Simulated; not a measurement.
# Mg(0001) / 4.5 Å / 5 layers Hf(0001) / 5.5 Å / Mg(0001): current against voltage

Wanted: I(V), the biased transmission and the potential profile of Mg(0001) / 4.5 Å / 5 layers Hf(0001) / 5.5 Å / Mg(0001).

Calculated with an electronic-structure code; plane-wave DFT, PBE, PAW files; density and current solved under bias between two reservoirs (Landauer), atoms on ideal sites; PAW set soft_1.

## (1) Set-up

The cell holds 25 atoms: 20 Mg and 5 Hf. Cell: a = 3.209 Å, b = 3.209 Å, c = 80.929 Å, α = 90.0°, β = 90.0°, γ = 120.0°. It derives from Mg and Hf. Regions: left lead, 10 atoms (10 Mg); right lead, 10 atoms (10 Mg); film, 5 atoms (5 Hf). Vacuum lies along c.

## (2) With a voltage probe of 25 meV

The density is solved on a 7×7 mesh with one point along the slab's normal, since vacuum closes the cell; the transmission takes a finer 14×14 mesh, because tunnelling weighs small parts of the zone. The current is taken at 300 K, and the energy step of 0.036 eV resolves that Fermi function; the density is filled with the wider smearing of 0.1 eV, which the coarser mesh needs. The outer part of each lead acts as a reservoir. The middle film gets a voltage probe: a level width of 0.025 eV and a Fermi level of its own, at which no net current enters it.

input.yaml

```yaml
crystal:
  lattice:
    - [3.20927, 0.0, 0.0]
    - [-1.604635, 2.7793093476, 0.0]
    - [0.0, 0.0, 80.9294840541]
  atoms:
    - { symbol: Mg, position: [0.3333333333, 0.6666666667, 0.0864950528] }
    - { symbol: Mg, position: [0.6666666667, 0.3333333333, 0.1186856078] }
    - { symbol: Mg, position: [0.3333333333, 0.6666666667, 0.1508761627] }
    - { symbol: Mg, position: [0.6666666667, 0.3333333333, 0.1830667176] }
    - { symbol: Mg, position: [0.3333333333, 0.6666666667, 0.2152572725] }
    - { symbol: Mg, position: [0.6666666667, 0.3333333333, 0.2474478274] }
    - { symbol: Mg, position: [0.3333333333, 0.6666666667, 0.2796383823] }
    - { symbol: Mg, position: [0.6666666667, 0.3333333333, 0.3118289372] }
    - { symbol: Mg, position: [0.3333333333, 0.6666666667, 0.3440194921] }
    - { symbol: Mg, position: [0.6666666667, 0.3333333333, 0.376210047] }
    - { symbol: Hf, position: [0.3333333333, 0.6666666667, 0.4318140095] }
    - { symbol: Hf, position: [0.6666666667, 0.3333333333, 0.4628178957] }
    - { symbol: Hf, position: [0.3333333333, 0.6666666667, 0.4938217819] }
    - { symbol: Hf, position: [0.6666666667, 0.3333333333, 0.5248256681] }
    - { symbol: Hf, position: [0.3333333333, 0.6666666667, 0.5558295543] }
    - { symbol: Mg, position: [0.6666666667, 0.3333333333, 0.623789953] }
    - { symbol: Mg, position: [0.3333333333, 0.6666666667, 0.6559805079] }
    - { symbol: Mg, position: [0.6666666667, 0.3333333333, 0.6881710628] }
    - { symbol: Mg, position: [0.3333333333, 0.6666666667, 0.7203616177] }
    - { symbol: Mg, position: [0.6666666667, 0.3333333333, 0.7525521726] }
    - { symbol: Mg, position: [0.3333333333, 0.6666666667, 0.7847427275] }
    - { symbol: Mg, position: [0.6666666667, 0.3333333333, 0.8169332824] }
    - { symbol: Mg, position: [0.3333333333, 0.6666666667, 0.8491238373] }
    - { symbol: Mg, position: [0.6666666667, 0.3333333333, 0.8813143922] }
    - { symbol: Mg, position: [0.3333333333, 0.6666666667, 0.9135049472] }
kpoints:
  mp_grid: { grid: [7, 7, 1] }
hamiltonian:
  xc: pbe
  pseudopotentials: { kind: paw, paw: { folder: soft_1 } }
scf:
  occupations: { method: fermi_dirac, width: 0.1 }
  max_iter: 80
output:
  current_voltage:
    leads: [[4, 6], [19, 21]]
    bias: [0.5]
    kmesh: [14, 14]
    de: 0.036
    electrode_ends: [9, 15]
    voltage_probe: { sites: [10, 14], broadening: 0.025 }
  write_potential: true
  write_density: true
  volumetric_format: npy
```

Launch:

```bash
$ dft run input.yaml --threads 4 --pin off --max-ram 15360MiB --backend cpu --events-out ev --progress --plain --runs-dir out
```

Numbers of over 12 decimals in the logs are rounded to 6 here.

The log of the run:

```text
Engine: dft, aarch64-unknown-linux-gnu
Pseudopotentials: kind: paw
Pseudopotential: Mg, paw, valence charge 10, recommended cutoff 420 eV (normal), soft_1/Mg.paw
Pseudopotential: Hf, paw, valence charge 26, recommended cutoff 420 eV (normal), soft_1/Hf.paw
Functional definition: PBE
  parameter kappa = 0.804
  parameter beta = 0.066725
  exchange = pbe_x(kappa = kappa, mu = beta*pi^2/3)
  correlation = pbe_c(beta = beta)
Crystal: 25 atoms, lattice volume = 721.855 Å³
Basis set: ecut = 420 eV, 14347 PW (Γ)
Bands: 198, of which v1, the nominal top of the filled ones, is band 165 counted from 1 (164 counted from 0)
Symmetry: 6 space group operations
Space group: P3m1 (ITA 156), of the structure as read, at distance tolerance 9.0e-5 Å
k-points: 8 of 49 (time reversal used)
Non-local potential: Mg, projectors of the file, l = 0: 3, l = 1: 2, l = 2: 1
Non-local potential: Hf, projectors of the file, l = 0: 3, l = 1: 2, l = 2: 2, l = 3: 3
PAW form: soft (Blöchl's): semilocal exchange-correlation on the pseudo side does not see the compensation charge
PAW one-centre angular grid: Mg, 110 points (default); XC on 64 Gauss nodes
PAW one-centre angular grid: Hf, 590 points (default); XC on 64 Gauss nodes
Initial wavefunctions: pseudopotential atomic-orbital guess
Functional: x = pbe(κ = 0.804, μ = 0.219515), c = pbe(β = 0.066725)
SCF iter   1: F=—  HF=-117093.610351 eV  |F-HF|=—  |Δ(HF+E_count)|=         —  Δρ=3.38e-2  dr2=3.51e3  ethr=3.10e-3  ⟨swp⟩=6.6  Hψ=6711  notcnv=0  defer=18
preconditioner: auto → LDOS  [metal: Δε(μ)=0.045 eV  Ē_g=9.960 eV  σ=0.100 eV  W_gap=0.11  n_scr=186 (ndim 8)  ℏωp=15.8 eV  f_vac=0.163  D(μ)=17.69/eV (n_scr^D=54)  β→1.0]
SCF iter   2: F=—  HF=-117084.866492 eV  |F-HF|=—  |Δ(HF+E_count)|=    8.74e0  Δρ=1.38e-2  dr2=1.75e1  ethr=3.10e-3  ⟨swp⟩=3.2  Hψ=2880  notcnv=0  defer=51
SCF iter   3: F=—  HF=-117085.073604 eV  |F-HF|=—  |Δ(HF+E_count)|=   2.07e-1  Δρ=1.18e-2  dr2=2.59e0  ethr=3.10e-3  ⟨swp⟩=3.4  Hψ=3287  notcnv=0  defer=39
SCF iter   4: F=—  HF=-117084.481295 eV  |F-HF|=—  |Δ(HF+E_count)|=   5.92e-1  Δρ=3.54e-3  dr2=2.82e-1  ethr=7.86e-4  ⟨swp⟩=3.4  Hψ=3100  notcnv=0  defer=39
SCF iter   5: F=—  HF=-117084.456502 eV  |F-HF|=—  |Δ(HF+E_count)|=   2.48e-2  Δρ=1.36e-3  dr2=3.65e-2  ethr=8.56e-5  ⟨swp⟩=2.1  Hψ=2623  notcnv=0  defer=39
SCF iter   6: F=—  HF=-117084.450962 eV  |F-HF|=—  |Δ(HF+E_count)|=   5.54e-3  Δρ=3.84e-4  dr2=1.21e-2  ethr=1.11e-5  ⟨swp⟩=2.5  Hψ=2838  notcnv=0  defer=39
SCF iter   7: F=—  HF=-117084.450764 eV  |F-HF|=—  |Δ(HF+E_count)|=   1.98e-4  Δρ=1.00e-4  dr2=4.66e-4  ethr=3.66e-6  ⟨swp⟩=1.6  Hψ=1562  notcnv=0  defer=39
SCF iter   8: F=—  HF=-117084.450771 eV  |F-HF|=—  |Δ(HF+E_count)|=   7.04e-6  Δρ=4.74e-5  dr2=1.31e-4  ethr=1.41e-7  ⟨swp⟩=2.1  Hψ=2430  notcnv=0  defer=39
SCF iter   9: F=—  HF=-117084.450768 eV  |F-HF|=—  |Δ(HF+E_count)|=   3.46e-6  Δρ=1.56e-5  dr2=1.90e-5  ethr=3.98e-8  ⟨swp⟩=2.2  Hψ=2304  notcnv=0  defer=39
SCF iter  10: F=—  HF=-117084.450795 eV  |F-HF|=—  |Δ(HF+E_count)|=   2.72e-5  Δρ=6.67e-6  dr2=2.18e-6  ethr=5.74e-9  ⟨swp⟩=2.1  Hψ=1863  notcnv=0  defer=39
SCF iter  11: F=—  HF=-117084.450795 eV  |F-HF|=—  |Δ(HF+E_count)|=   3.50e-7  Δρ=2.36e-6  dr2=1.48e-7  ethr=6.62e-10  ⟨swp⟩=3.4  Hψ=2815  notcnv=0  defer=39
SCF iter  12: F=-117084.450795 eV  HF=-117084.450795 eV  |F-HF|=1.63e-8  |Δ(HF+E_count)|=   2.21e-8  Δρ=1.11e-6  dr2=2.66e-8  ethr=3.03e-11  ⟨swp⟩=26.1  Hψ=10962  notcnv=0
SCF 1 converged in 12 iterations: F = -117084.450795 eV  dr2 = 2.66e-8
  greatest PAW one-centre occupation: 1.000 electrons in one spin orbital (limit 2), on the Mg atom at site 16 (counted from 0), in its partial waves of l = 0
bias +0 V, iteration  1: dr2 4.26e-2 eV, mean Fermi level 5.6988 eV
bias +0 V, iteration  2: dr2 2.94e-4 eV, mean Fermi level 5.7033 eV
bias +0 V, iteration  3: dr2 2.19e-5 eV, mean Fermi level 5.7039 eV
bias +0 V, iteration  4: dr2 3.09e-6 eV, mean Fermi level 5.7042 eV
bias +0 V, iteration  5: dr2 1.26e-6 eV, mean Fermi level 5.7042 eV
bias +0 V, iteration  6: dr2 9.36e-8 eV, mean Fermi level 5.7042 eV
transmission: 143 of 1416 steps passed
transmission: 285 of 1416 steps passed
[...]
transmission: 1416 of 1416 steps passed
bias +0.5 V, iteration  1: dr2 1.11e2 eV, mean Fermi level 5.6507 eV
bias +0.5 V, iteration  2: dr2 1.97e1 eV, mean Fermi level 5.6776 eV
bias +0.5 V, iteration  3: dr2 6.89e-2 eV, mean Fermi level 5.6915 eV
bias +0.5 V, iteration  4: dr2 1.07e-2 eV, mean Fermi level 5.6914 eV
bias +0.5 V, iteration  5: dr2 4.12e-4 eV, mean Fermi level 5.6911 eV
bias +0.5 V, iteration  6: dr2 1.52e-4 eV, mean Fermi level 5.6911 eV
bias +0.5 V, iteration  7: dr2 5.81e-6 eV, mean Fermi level 5.6912 eV
bias +0.5 V, iteration  8: dr2 1.05e-6 eV, mean Fermi level 5.6912 eV
bias +0.5 V, iteration  9: dr2 8.17e-8 eV, mean Fermi level 5.6912 eV
transmission: 142 of 1416 steps passed
transmission: 284 of 1416 steps passed
[...]
transmission: 1416 of 1416 steps passed
bias +0.5 V, iteration  1: dr2 8.16e-1 eV, mean Fermi level 5.7058 eV
bias +0.5 V, iteration  2: dr2 1.35e-1 eV, mean Fermi level 5.7023 eV
bias +0.5 V, iteration  3: dr2 2.83e-3 eV, mean Fermi level 5.7001 eV
bias +0.5 V, iteration  4: dr2 1.34e-4 eV, mean Fermi level 5.6998 eV
bias +0.5 V, iteration  5: dr2 6.92e-6 eV, mean Fermi level 5.6997 eV
bias +0.5 V, iteration  6: dr2 1.04e-6 eV, mean Fermi level 5.6997 eV
bias +0.5 V, iteration  7: dr2 1.77e-7 eV, mean Fermi level 5.6997 eV
bias +0.5 V, iteration  8: dr2 1.11e-8 eV, mean Fermi level 5.6997 eV
transmission: 142 of 1416 steps passed
transmission: 284 of 1416 steps passed
[...]
transmission: 1416 of 1416 steps passed
bias +0.5 V, iteration  1: dr2 2.33e-1 eV, mean Fermi level 5.6920 eV
bias +0.5 V, iteration  2: dr2 3.79e-2 eV, mean Fermi level 5.6939 eV
bias +0.5 V, iteration  3: dr2 1.43e-3 eV, mean Fermi level 5.6950 eV
bias +0.5 V, iteration  4: dr2 5.07e-5 eV, mean Fermi level 5.6952 eV
bias +0.5 V, iteration  5: dr2 2.16e-6 eV, mean Fermi level 5.6953 eV
bias +0.5 V, iteration  6: dr2 2.01e-7 eV, mean Fermi level 5.6953 eV
bias +0.5 V, iteration  7: dr2 3.32e-8 eV, mean Fermi level 5.6953 eV
transmission: 142 of 1416 steps passed
transmission: 284 of 1416 steps passed
[...]
transmission: 1416 of 1416 steps passed
WARN: The output density's exchange-correlation potential varies sharply where the density is thin. Do not read a vacuum level from v_tot or v_xc, or from such a field of the output density. On a cell that repeats whose density bears no net charge and no dipole along the vacuum's axis use v_es (v_loc + v_h of the components); under efield.dipole_correction with no amplitude use v_es + v_field, which holds any externa [...]
SCF converged after 12 iterations
Free energy (F): -117084.450795 eV
Harris-Foulkes:  -117084.450795 eV  (|F-HF|=1.63e-8)
Internal energy: -117083.961171 eV  (E = F + TS)
E sigma→0 (E₀):  -117084.205983 eV
Entropy (-TS):   -0.489624 eV (-19.585 meV/atom)
Fermi energy:    5.698349 eV
--- Per-component energies (eV) ---
  E_band       = -8830.440001
  E_kinetic    = 3417.228020
  E_local      = -1103142.395048  (includes V_loc(G=0)·N_el)
  E_nonlocal   = 4199.513344
  E_hartree    = 544901.514301
  E_xc         = -1844.661555
  E_vxc        = -1933.707221  (∫ρ·V_xc dr)
  E_paw        = -44509.355827  (= ΣΔE_a)
  E_vpaw       = -1174.018256  (= ΣTr[D̂ρ^β])
  E_aug_tail   = -0.002534  (compensation charges beyond the density's cutoff)
  E_ewald      = 479894.198128
  E_smearing   = -0.489624  (= −TS)
  E_closure    = 0.000000  (closes the sum)
  Σ components = -117084.450795   (vs F -117084.450795, Δ=0.00e0)
--- Band table (eV; the first three rows and the last of 8) ---
  k-point 0: bands = [... 161 lower, 4.2808, 5.2111, 5.3052, 5.7180, 5.8915, 6.0337, 6.2283, 6.5411, ... 29 higher]
  k-point 1: bands = [... 161 lower, 4.6435, 5.2601, 5.4048, 5.5815, 5.6260, 5.9124, 5.9976, 6.0981, ... 29 higher]
  k-point 2: bands = [... 161 lower, 5.0720, 5.1297, 5.1602, 5.4916, 5.5836, 5.7992, 5.8792, 6.2739, ... 29 higher]
  k-point 7: bands = [... 161 lower, 5.8169, 5.9371, 5.9432, 6.0091, 6.0396, 6.0439, 6.0522, 6.0638, ... 29 higher]
--- Current–voltage curve ---
  leads      : [4, 6] from 7.00 to 30.45 and [19, 21] from 50.48 to 73.93 Å, reservoirs outside 21.92 and 59.01
  electrodes : end at 30.45 and 50.48 Å
  density    : 247 bands, filled at a thermal energy of 1.000e-1 eV; current at 300 K
  bias (V)   current (A)   every other point   every other energy   edges, levels   drop (V)   electrons moved   misfit (meV)   iterations
        +0      0.0000e0            0.0000e0             0.0000e0        0.0000e0     +0.000            0.00e0           28.4   6
      +0.5     4.5672e-6           3.7351e-6            4.5674e-6      5.4295e-10     +0.460           3.14e-3           40.4   24
  At 0 V the conductance is 8.0374e-6 S, 9.0109e13 S/m².
```

The job ended after 11 min (4 threads of Arm Neoverse V2, shared host; peak memory 3.9 GiB).

Reading the cycles: dr2 is the Hartree energy of the density residual (eV), the measure of convergence; HF is the Harris–Foulkes estimate of the energy, which meets the free energy F at convergence.

This step gave:

| Item | Value |
| --- | --- |
| free energy | -117084.4508 eV |
| energy at zero smearing | -117084.2060 eV |
| Fermi energy | 5.698 eV |
| conductance at 0 V | 9.01e13 S/m² |
| conductance at 0 V per cell | 0.1037 G₀ |
| current at 0.5 V | 4.57e-6 A |
| voltage drop at 0.5 V | 0.4600 V |
| cell area | 8.920 Å² |
| I/V at the lowest positive bias, per cell | 0.1179 G₀ |

Cell area 8.920 Å². Table of current through one cell, I by bias:

| bias (V) | current through one cell, I (μA) |
| --- | --- |
| 0.000 | 0 |
| 0.500 | 4.57 |

Curves for up to five of the biases; the window between the two Fermi levels is ±V/2. Table of transmission per spin, zone mean by energy, zero at the mean Fermi level; read off at these points:

| energy (eV) | 0 V | 0.5 V |
| --- | --- | --- |
| -0.540 | - | 0.00234 |
| -0.504 | - | 0.00175 |
| -0.432 | - | 0.00632 |
| -0.396 | - | 0.0198 |
| -0.324 | - | 0.0308 |
| -0.288 | 0.0492 | 0.0395 |
| -0.216 | 0.0473 | 0.0516 |
| -0.180 | 0.0425 | 0.0578 |
| -0.144 | 0.0362 | 0.0522 |
| -0.072 | 0.0326 | 0.0327 |
| -0.036 | 0.0426 | 0.0288 |
| 0.000 | 0.0543 | 0.0329 |
| 0.036 | 0.0590 | 0.0476 |
| 0.072 | 0.0580 | 0.0607 |
| 0.144 | 0.0384 | 0.0509 |
| 0.180 | 0.0370 | 0.0408 |
| 0.216 | 0.0344 | 0.0340 |
| 0.288 | 0.0335 | 0.0392 |
| 0.324 | - | 0.0333 |
| 0.396 | - | 0.0262 |
| 0.432 | - | 0.0266 |
| 0.504 | - | 0.0247 |
| 0.540 | - | 0.0290 |

Table of open channels of the leads at 0 V, zone mean by energy, zero at the Fermi level:

| energy (eV) | channels left | channels right |
| --- | --- | --- |
| -0.288 | 0.832 | 0.832 |
| -0.252 | 0.832 | 0.832 |
| -0.216 | 0.862 | 0.862 |
| -0.180 | 0.893 | 0.893 |
| -0.144 | 0.923 | 0.954 |
| -0.108 | 0.954 | 0.954 |
| -0.072 | 0.954 | 0.954 |
| -0.036 | 0.893 | 0.893 |
| 0.000 | 0.832 | 0.832 |
| 0.036 | 0.832 | 0.832 |
| 0.072 | 0.832 | 0.832 |
| 0.108 | 0.832 | 0.832 |
| 0.144 | 0.985 | 0.985 |
| 0.180 | 0.923 | 0.923 |
| 0.216 | 1.08 | 1.08 |
| 0.252 | 1.11 | 1.11 |
| 0.288 | 1.11 | 1.11 |

Table of Hartree potential energy less that at 0 V, planar mean, 0.5 V by z:

| z (Å) | Hartree potential energy less that at 0 V, planar mean, 0.5 V (eV) |
| --- | --- |
| 0.0 | -0.00964 |
| 2.5 | 0.110 |
| 5.0 | 0.219 |
| 7.5 | 0.240 |
| 10.0 | 0.237 |
| 12.5 | 0.234 |
| 15.0 | 0.228 |
| 17.5 | 0.223 |
| 20.0 | 0.217 |
| 22.5 | 0.221 |
| 25.0 | 0.216 |
| 27.5 | 0.215 |
| 30.0 | 0.217 |
| 32.5 | 0.177 |
| 35.0 | 0.102 |
| 37.5 | 0.0902 |
| 40.0 | 0.0480 |
| 42.5 | 0.0296 |
| 45.0 | 0.0250 |
| 47.5 | -0.128 |
| 50.0 | -0.243 |
| 52.5 | -0.239 |
| 55.0 | -0.242 |
| 57.5 | -0.241 |
| 60.0 | -0.241 |
| 62.5 | -0.243 |
| 65.0 | -0.253 |
| 67.5 | -0.256 |
| 70.0 | -0.257 |
| 72.5 | -0.261 |
| 75.0 | -0.259 |
| 77.5 | -0.175 |
| 80.0 | -0.0545 |

The biased cycles converged, and the potential of a lead differs from one period to the next by at most 40 meV, within some hundredths of an eV as wanted.

By hand: at 0.5 V the transmission averages 0.0452 per spin between −V/2 and V/2, so I ≈ G0 T V = 7.748×10⁻⁵ S × 0.0452 × 0.5 V = 1.8e-6 A, against 4.6e-6 A from the program's sum. The listed transmission is the coherent part alone; the rest of the current passes by way of the voltage probe.

(Part 1 of 2 ends here.)

[Logs are printed without paths, hosts, clocks, repeated set-up lines and the standing remarks that a program may print on its own settings, such as how far it seeks lower states.]

[Hosts, paths, dates, database ids (printed as entryN), source tags and the programs' standing remarks are cut or masked in the printed files.]
